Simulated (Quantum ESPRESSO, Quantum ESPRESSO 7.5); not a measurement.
## GaP/InP(110) interfaces, stepped through the in-plane cubic lattice constant

What law, if any, do the results for GaP/InP(110) interfaces follow against the in-plane cubic lattice constant?

Main program and level: Quantum ESPRESSO 7.5; plane-wave DFT, LDA, GBRV ultrasoft pseudopotentials.

## (1) Starting point

Symmetry: Imm2, No. 44, orthorhombic system. The conventional cell has a = 3.798 Å, b = 3.851 Å, c = 5.371 Å, α = 90.00°, β = 90.00°, γ = 90.00°. Nearest to Ga lie 4 P at 2.33 to 2.35 Å. Nearest to P lie 4 Ga at 2.33 to 2.35 Å. Farther neighbours are not listed.

Coordinates:

```cif
data_structure
_symmetry_space_group_name_H-M 'Imm2'
_symmetry_Int_Tables_number 44
_cell_length_a 3.7979
_cell_length_b 3.8507
_cell_length_c 5.3710
_cell_angle_alpha 90.000
_cell_angle_beta 90.000
_cell_angle_gamma 90.000
_cell_volume 78.55
loop_
_atom_site_label
_atom_site_type_symbol
_atom_site_symmetry_multiplicity
_atom_site_Wyckoff_symbol
_atom_site_fract_x
_atom_site_fract_y
_atom_site_fract_z
_atom_site_occupancy
Ga1 Ga 2 a 0.00000 0.00000 0.00000 1
P1 P 2 b 0.50000 0.00000 0.75000 1
```

Set-up: Each bulk cell keeps the common in-plane lattice and relaxes along the normal and in its atoms; the superlattice is stacked from these relaxed cells and held, so that both halves are the crystals whose edges are computed. Edges are hung on the mean electrostatic potential over one period in the middle of each half. Fermi-Dirac smearing of 0.002 Ry; edges are taken by band count, which loses its meaning where this level closes a crystal's gap.

Members 5.52, 5.594, 5.669 and 5.744 took the same steps and show in the table alone.

## (2) Variable-cell relaxation, 5.371 Å

What the set-up leaves free in this member is relaxed.

The input, m0.first.relax.in:

```
&control
  prefix = 'm0.first.relax'
  outdir = './out'
  pseudo_dir = './pseudo'
  nstep = 70
  forc_conv_thr = 0.0004
  calculation = 'vc-relax'
/
&system
  ibrav = 0
  nat = 4
  ntyp = 2
  ecutwfc = 48
  ecutrho = 240
  occupations = 'smearing'
  smearing = 'fd'
  degauss = 0.002
/
&electrons
  conv_thr = 1e-09
  mixing_beta = 0.4
  electron_maxstep = 120
/
&ions
/
&cell
  cell_dofree = 'z'
  press_conv_thr = 0.4
/
ATOMIC_SPECIES
  Ga  69.7230  ga_lda_v1.4.uspp.F.UPF
  P   30.9738  p_lda_v1.5.uspp.F.UPF
CELL_PARAMETERS angstrom
  5.37100000000000 0.00000000000000 0.00000000000000
  0.00000000000000 3.79787052175295 0.00000000000000
  0.00000000000000 0.00000000000000 3.85066092200531
ATOMIC_POSITIONS crystal
  Ga  0.000000000000 0.000000000000 0.000000000000
  P   0.250000000000 0.500000000000 0.000000000000
  Ga  0.500000000000 0.500000000000 0.500000000000
  P   0.750000000000 0.000000000000 0.500000000000
K_POINTS automatic
  3 4 4 0 0 0
```

Started as:

```sh
> OMP_NUM_THREADS=1 mpirun -n 4 pw.x -nk 2 -in m0.first.relax.in > m0.first.relax.out
```

Log:

```text
Program PWSCF v.7.5 starts
[citation notice left out]

     Parallel version (MPI & OpenMP), running on       4 processor cores
     Number of MPI processes:                 4
     Threads/MPI process:                     1

     MPI processes distributed on     1 nodes
[...]
Current dimensions of program PWSCF are:
     Max number of different atomic species (ntypx) = 10
     Max number of k-points (npk) =  40000
     Max angular momentum in pseudopotentials (lmaxx) =  4
     Found identity + ( -0.5000 -0.5000 -0.5000) symmetry
     This is a supercell, fractional translations are disabled
     Message from routine setup:
     using ibrav=0 with symmetry is DISCOURAGED, use correct ibrav instead

     K-points division:     npool     =       2
     R & G space division:  proc/nbgrp/npool/nimage =       2
     Subspace diagonalization in iterative solution of the eigenvalue problem:
     a serial algorithm will be used

     Parallelization info
     --------------------
     sticks:   dense  smooth     PW     G-vecs:    dense   smooth      PW
     Min         692     557    164                16615    11917    1952
     Max         693     558    165                16616    11918    1953
     Sum        1385    1115    329                33231    23835    3905

     Using Slab Decomposition

     bravais-lattice index     =            0
     lattice parameter (alat)  =      10.1497  a.u.
     unit-cell volume          =     530.0626 (a.u.)^3
     number of atoms/cell      =            4
     number of atomic types    =            2
     number of electrons       =        48.00
     number of Kohn-Sham states=           29
     kinetic-energy cutoff     =      48.0000  Ry
     charge density cutoff     =     240.0000  Ry
     scf convergence threshold =      1.0E-09
     mixing beta               =       0.4000
     number of iterations used =            8  plain     mixing
     energy convergence thresh.=      1.0E-04
     force convergence thresh. =      4.0E-04
     press convergence thresh. =      4.0E-01
     Exchange-correlation=  SLA  PZ   NOGX NOGC
                           (   1   1   0   0   0   0   0)
     nstep                     =           70

     celldm(1)=  10.149719  celldm(2)=   0.000000  celldm(3)=   0.000000
     celldm(4)=   0.000000  celldm(5)=   0.000000  celldm(6)=   0.000000

     crystal axes: (cart. coord. in units of alat)
               a(1) = (   1.000000   0.000000   0.000000 )
               a(2) = (   0.000000   0.707107   0.000000 )
               a(3) = (   0.000000   0.000000   0.716936 )

     reciprocal axes: (cart. coord. in units 2 pi/alat)
               b(1) = (  1.000000  0.000000  0.000000 )
               b(2) = (  0.000000  1.414214  0.000000 )
               b(3) = (  0.000000  0.000000  1.394825 )

     PseudoPot. # 1 for Ga read from file:
     ./pseudo/ga_lda_v1.4.uspp.F.UPF
     Pseudo is Ultrasoft + core correction, Zval = 19.0
     Generated by new atomic code, or converted to UPF format
     Using radial grid of  871 points,  6 beta functions with:
                l(1) =   0
                l(2) =   0
                l(3) =   1
                l(4) =   1
                l(5) =   2
                l(6) =   2
     Q(r) pseudized with  8 coefficients,  rinner =    1.250   1.250   1.250
                                                       1.250   1.250

     PseudoPot. # 2 for P  read from file:
     ./pseudo/p_lda_v1.5.uspp.F.UPF
     Pseudo is Ultrasoft + core correction, Zval =  5.0
     Generated by new atomic code, or converted to UPF format
     Using radial grid of  903 points,  6 beta functions with:
                l(1) =   0
                l(2) =   0
                l(3) =   1
                l(4) =   1
                l(5) =   2
                l(6) =   2
     Q(r) pseudized with  8 coefficients,  rinner =    1.300   1.300   1.300
                                                       1.300   1.300

     atomic species   valence    mass     pseudopotential
     Ga               19.00    69.72300     Ga( 1.00)
     P                 5.00    30.97380     P ( 1.00)

      4 Sym. Ops. (no inversion) found

   Cartesian axes

     site n.     atom                  positions (alat units)
         1        Ga     tau(   1) = (   0.0000000   0.0000000   0.0000000  )
         2        P      tau(   2) = (   0.2500000   0.3535534   0.0000000  )
         3        Ga     tau(   3) = (   0.5000000   0.3535534   0.3584678  )
         4        P      tau(   4) = (   0.7500000   0.0000000   0.3584678  )

     number of k points=    18  Fermi-Dirac smearing, width (Ry)=  0.0020
                       cart. coord. in units 2pi/alat
        k(    1) = (   0.0000000   0.0000000   0.0000000), wk =   0.0416667
        k(    2) = (   0.0000000   0.0000000   0.3487064), wk =   0.0833333
        k(    3) = (   0.0000000   0.0000000  -0.6974127), wk =   0.0416667
        k(    4) = (   0.0000000   0.3535534   0.0000000), wk =   0.0833333
        k(    5) = (   0.0000000   0.3535534   0.3487064), wk =   0.1666667
        k(    6) = (   0.0000000   0.3535534  -0.6974127), wk =   0.0833333
        k(    7) = (   0.0000000  -0.7071068   0.0000000), wk =   0.0416667
        k(    8) = (   0.0000000  -0.7071068   0.3487064), wk =   0.0833333
        k(    9) = (   0.0000000  -0.7071068  -0.6974127), wk =   0.0416667
        k(   10) = (   0.3333333   0.0000000   0.0000000), wk =   0.0833333
[...]
k(   18) = (   0.3333333  -0.7071068  -0.6974127), wk =   0.0833333

     Dense  grid:    33231 G-vectors     FFT dimensions: (  54,  36,  36)

     Smooth grid:    23835 G-vectors     FFT dimensions: (  45,  32,  36)

     Estimated max dynamical RAM per process >      48.52 MB

     Estimated total dynamical RAM >     185.98 MB

     Initial potential from superposition of free atoms

     starting charge      45.9997, renormalised to      48.0000
     Starting wfcs are   32 randomized atomic wfcs

     total cpu time spent up to now is        0.8 secs

     per-process dynamical memory:    44.5 Mb

     Self-consistent Calculation

     iteration #  1     ecut=    48.00 Ry     beta= 0.40
     Davidson diagonalization with overlap
     ethr =  1.00E-02,  avg # of iterations =  3.6

     total cpu time spent up to now is        1.5 secs

     total energy              =    -855.49707438 Ry
     estimated scf accuracy    <      14.07951814 Ry

     iteration #  2     ecut=    48.00 Ry     beta= 0.40
[...]
total energy              =    -861.05912408 Ry
[...]
estimated scf accuracy    <       0.00000539 Ry

[...]
iteration #  7     ecut=    48.00 Ry     beta= 0.40
[...]
End of self-consistent calculation

[...]
the Fermi energy is     8.6690 ev

!    total energy              =    -861.18397236 Ry
     estimated scf accuracy    <          3.5E-12 Ry
     smearing contrib. (-TS)   =      -0.00000000 Ry
     internal energy E=F+TS    =    -861.18397236 Ry

     The total energy is F=E-TS. E is the sum of the following terms:
     one-electron contribution =    -785.82205944 Ry
     hartree contribution      =     409.73996767 Ry
     xc contribution           =    -107.45973903 Ry
     ewald contribution        =    -377.64214156 Ry

     convergence has been achieved in   7 iterations

     Forces acting on atoms (cartesian axes, Ry/au):

     atom    1 type  1   force =     0.00060096    0.00000000    0.00000000
     atom    2 type  2   force =    -0.00060088    0.00000000    0.00000000
     atom    3 type  1   force =     0.00060079    0.00000000    0.00000000
     atom    4 type  2   force =    -0.00060087    0.00000000    0.00000000

     Total force =     0.001202     Total SCF correction =     0.000014

     Computing stress (Cartesian axis) and pressure

          total   stress  (Ry/bohr**3)                   (kbar)     P=        2.03
  -0.00002269   0.00000000   0.00000000           -3.34        0.00        0.00
   0.00000000   0.00007153   0.00000000            0.00       10.52        0.00
   0.00000000   0.00000000  -0.00000749            0.00        0.00       -1.10

     Energy error            =      4.8E-05 Ry
     Gradient error          =      6.0E-04 Ry/Bohr
     Cell gradient error     =      1.1E+00 kbar

     number of scf cycles    =   3
     number of bfgs steps    =   2

     enthalpy           old  =    -861.1839242559 Ry
     enthalpy           new  =    -861.1839723614 Ry

     CASE: enthalpy          _new < enthalpy          _old

     new trust radius        =       0.0012233646 bohr
     new conv_thr            =            1.0E-11 Ry

     new unit-cell volume =    527.29028 a.u.^3 (    78.13636 Ang^3 )
     density =      4.27998 g/cm^3

CELL_PARAMETERS (angstrom)
   5.371000000   0.000000000   0.000000000
   0.000000000   3.797870522   0.000000000
   0.000000000   0.000000000   3.830521106

ATOMIC_POSITIONS (crystal)
Ga              -0.0007376489        0.0000000000        0.0000000000
P                0.2507376443        0.5000000000        0.0000000000
Ga               0.4992623595        0.5000000000        0.5000000000
P                0.7507376450        0.0000000000        0.5000000000

[...]
NEW-OLD atomic charge density approx. for the potential
     New effective cutoffs (rho, wfc):  242.27   48.45

     total cpu time spent up to now is       22.6 secs

     per-process dynamical memory:    57.1 Mb

[...]
!    total energy              =    -861.18397474 Ry
[...]
Total force =     0.000930     Total SCF correction =     0.000024
[...]
number of bfgs steps    =   3
[...]
new trust radius        =       0.0013458803 bohr
[...]
!    total energy              =    -861.18397543 Ry
[...]
Total force =     0.000496     Total SCF correction =     0.000020
[...]
Self-consistent Calculation

     iteration #  1     ecut=    48.00 Ry     beta= 0.40
     Davidson diagonalization with overlap
     c_bands:  2 eigenvalues not converged
     c_bands:  3 eigenvalues not converged
     c_bands:  1 eigenvalues not converged
     c_bands:  4 eigenvalues not converged
     c_bands:  1 eigenvalues not converged
     ethr =  1.00E-06,  avg # of iterations = 19.1

     total cpu time spent up to now is       35.6 secs

     total energy              =    -854.65641237 Ry
     estimated scf accuracy    <      15.52701599 Ry

[...]
iteration # 13     ecut=    48.00 Ry     beta= 0.40
[...]
End of self-consistent calculation

          k = 0.0000 0.0000 0.0000 (  2959 PWs)   bands (ev):

   -85.7878 -85.7876 -85.7826 -85.7823 -85.7823 -85.7822  -6.8418  -6.7155
    -6.7154  -6.7117  -6.6479  -6.6424  -6.6405  -6.6051  -6.6002  -6.5753
    -4.8257  -1.6264   0.9611   5.0677   5.1739   7.9370   7.9888   8.0088
     9.3478   9.6046   9.8695  11.7013  11.7426

          k = 0.0000 0.0000 0.3506 (  2952 PWs)   bands (ev):

   -85.7878 -85.7876 -85.7824 -85.7824 -85.7822 -85.7821  -6.8242  -6.7516
    -6.7042  -6.6965  -6.6628  -6.6525  -6.6284  -6.6033  -6.6024  -6.5859
    -4.2751  -1.6822   1.1755   3.7743   5.1020   5.6190   6.5164   7.7144
    10.0136  11.0812  12.2221  12.3121  12.5834

          k = 0.0000 0.0000-0.7013 (  2936 PWs)   bands (ev):

   -85.7876 -85.7876 -85.7824 -85.7824 -85.7821 -85.7821  -6.7971  -6.7970
    -6.6811  -6.6811  -6.6778  -6.6778  -6.6044  -6.6044  -6.6013  -6.6013
    -2.8527  -2.8527   2.3887   2.3887   4.3692   4.3692   6.7194   6.7194
    11.0944  11.0944  13.6736  13.6736  13.8046

          k = 0.0000 0.3536 0.0000 (  2954 PWs)   bands (ev):

   -85.7878 -85.7876 -85.7824 -85.7823 -85.7822 -85.7822  -6.8248  -6.7533
    -6.7037  -6.6959  -6.6645  -6.6507  -6.6277  -6.6038  -6.6019  -6.5865
    -4.2639  -1.6543   1.1807   3.8073   5.1496   5.5227   6.5508   7.6487
     9.8809  10.9523  12.1720  12.2318  12.7800

          k = 0.0000 0.3536 0.3506 (  2959 PWs)   bands (ev):

   -85.7877 -85.7877 -85.7825 -85.7824 -85.7822 -85.7822  -6.8212  -6.7900
    -6.6793  -6.6762  -6.6710  -6.6481  -6.6221  -6.6206  -6.5915  -6.5915
    -3.7360  -1.5279   1.1659   4.1793   4.2098   4.3252   6.1867   6.1975
     9.9837  11.6141  12.5485  12.8732  13.9325

          k = 0.0000 0.3536-0.7013 (  2962 PWs)   bands (ev):

   -85.7877 -85.7877 -85.7826 -85.7826 -85.7821 -85.7821  -6.8212  -6.8212
    -6.6635  -6.6635  -6.6555  -6.6555  -6.6271  -6.6271  -6.5871  -6.5871
    -2.3861  -2.3861   1.9638   1.9638   4.7290   4.7290   5.3294   5.3294
    10.6775  10.6775  11.3569  11.3569  14.5480

[...]
the Fermi energy is     8.6820 ev

!    total energy              =    -861.18391407 Ry
     estimated scf accuracy    <          3.7E-13 Ry
     smearing contrib. (-TS)   =      -0.00000000 Ry
     internal energy E=F+TS    =    -861.18391407 Ry

     The total energy is F=E-TS. E is the sum of the following terms:
     one-electron contribution =    -785.70353356 Ry
     hartree contribution      =     409.69292504 Ry
     xc contribution           =    -107.46112032 Ry
     ewald contribution        =    -377.71218523 Ry

     convergence has been achieved in  13 iterations

     Forces acting on atoms (cartesian axes, Ry/au):

     atom    1 type  1   force =     0.00025241    0.00000000    0.00000000
     atom    2 type  2   force =    -0.00025234    0.00000000    0.00000000
     atom    3 type  1   force =     0.00025223    0.00000000    0.00000000
     atom    4 type  2   force =    -0.00025229    0.00000000    0.00000000

     Total force =     0.000505     Total SCF correction =     0.000000

     Computing stress (Cartesian axis) and pressure

          total   stress  (Ry/bohr**3)                   (kbar)     P=        2.44
  -0.00002053   0.00000000   0.00000000           -3.02        0.00        0.00
   0.00000000   0.00007445   0.00000000            0.00       10.95        0.00
   0.00000000   0.00000000  -0.00000413            0.00        0.00       -0.61

[...]
=------------------------------------------------------------------------------=
   JOB DONE.
=------------------------------------------------------------------------------=
```

Elapsed: 45 s, on 4 MPI ranks of Arm Neoverse V1, shared host; peak memory 0.35 GiB.

Step by step:

```tsv
step	energy less that of the first step (eV)	largest force (eV/Å)	volume (Å³)
1	0.0000	0.1114	78.55
2	-0.0019	0.0473	78.36
3	-0.0026	0.0155	78.16
4	-0.0026	0.0120	78.14
5	-0.0026	0.0064	78.11
6	-0.0018	0.0065	78.11
```

```tsv
cell as run	before	after	change
a (Å)	5.371	5.371	+0.0 %
b (Å)	3.798	3.798	+0.0 %
c (Å)	3.851	3.829	-0.6 %
volume (Å³/atom)	19.64	19.53	-0.6 %
```

Final coordinates:

```cif
data_structure
_symmetry_space_group_name_H-M 'P 1'
_symmetry_Int_Tables_number 1
_cell_length_a 5.3710
_cell_length_b 3.7979
_cell_length_c 3.8294
_cell_angle_alpha 90.000
_cell_angle_beta 90.000
_cell_angle_gamma 90.000
_cell_volume 78.11
loop_
_atom_site_label
_atom_site_type_symbol
_atom_site_fract_x
_atom_site_fract_y
_atom_site_fract_z
_atom_site_occupancy
Ga1 Ga 0.99933 0.00000 0.00000 1
P2 P 0.25067 0.50000 0.00000 1
Ga3 Ga 0.49933 0.50000 0.50000 1
P4 P 0.75067 0.00000 0.50000 1
```

 The last row is no step: it is a fresh SCF in the final cell with a new plane-wave basis, +1 meV from the row before.

This step gave:

* free energy: -11717.0041 eV
* Fermi energy: 8.682 eV

[end of part 1 of 11]

[Logs are printed without paths, hosts, clocks, repeated set-up lines and the standing remarks that a program may print on its own settings, such as how far it seeks lower states.]

[Hosts, paths, dates, database ids (printed as entryN), source tags and the programs' standing remarks are cut or masked in the printed files.]

[Maps of the electrostatic potential energy from the unnamed code leave out the sawtooth potential of an applied field or a dipole correction, so their vacuum need not be flat; planar profiles and work functions include it.]
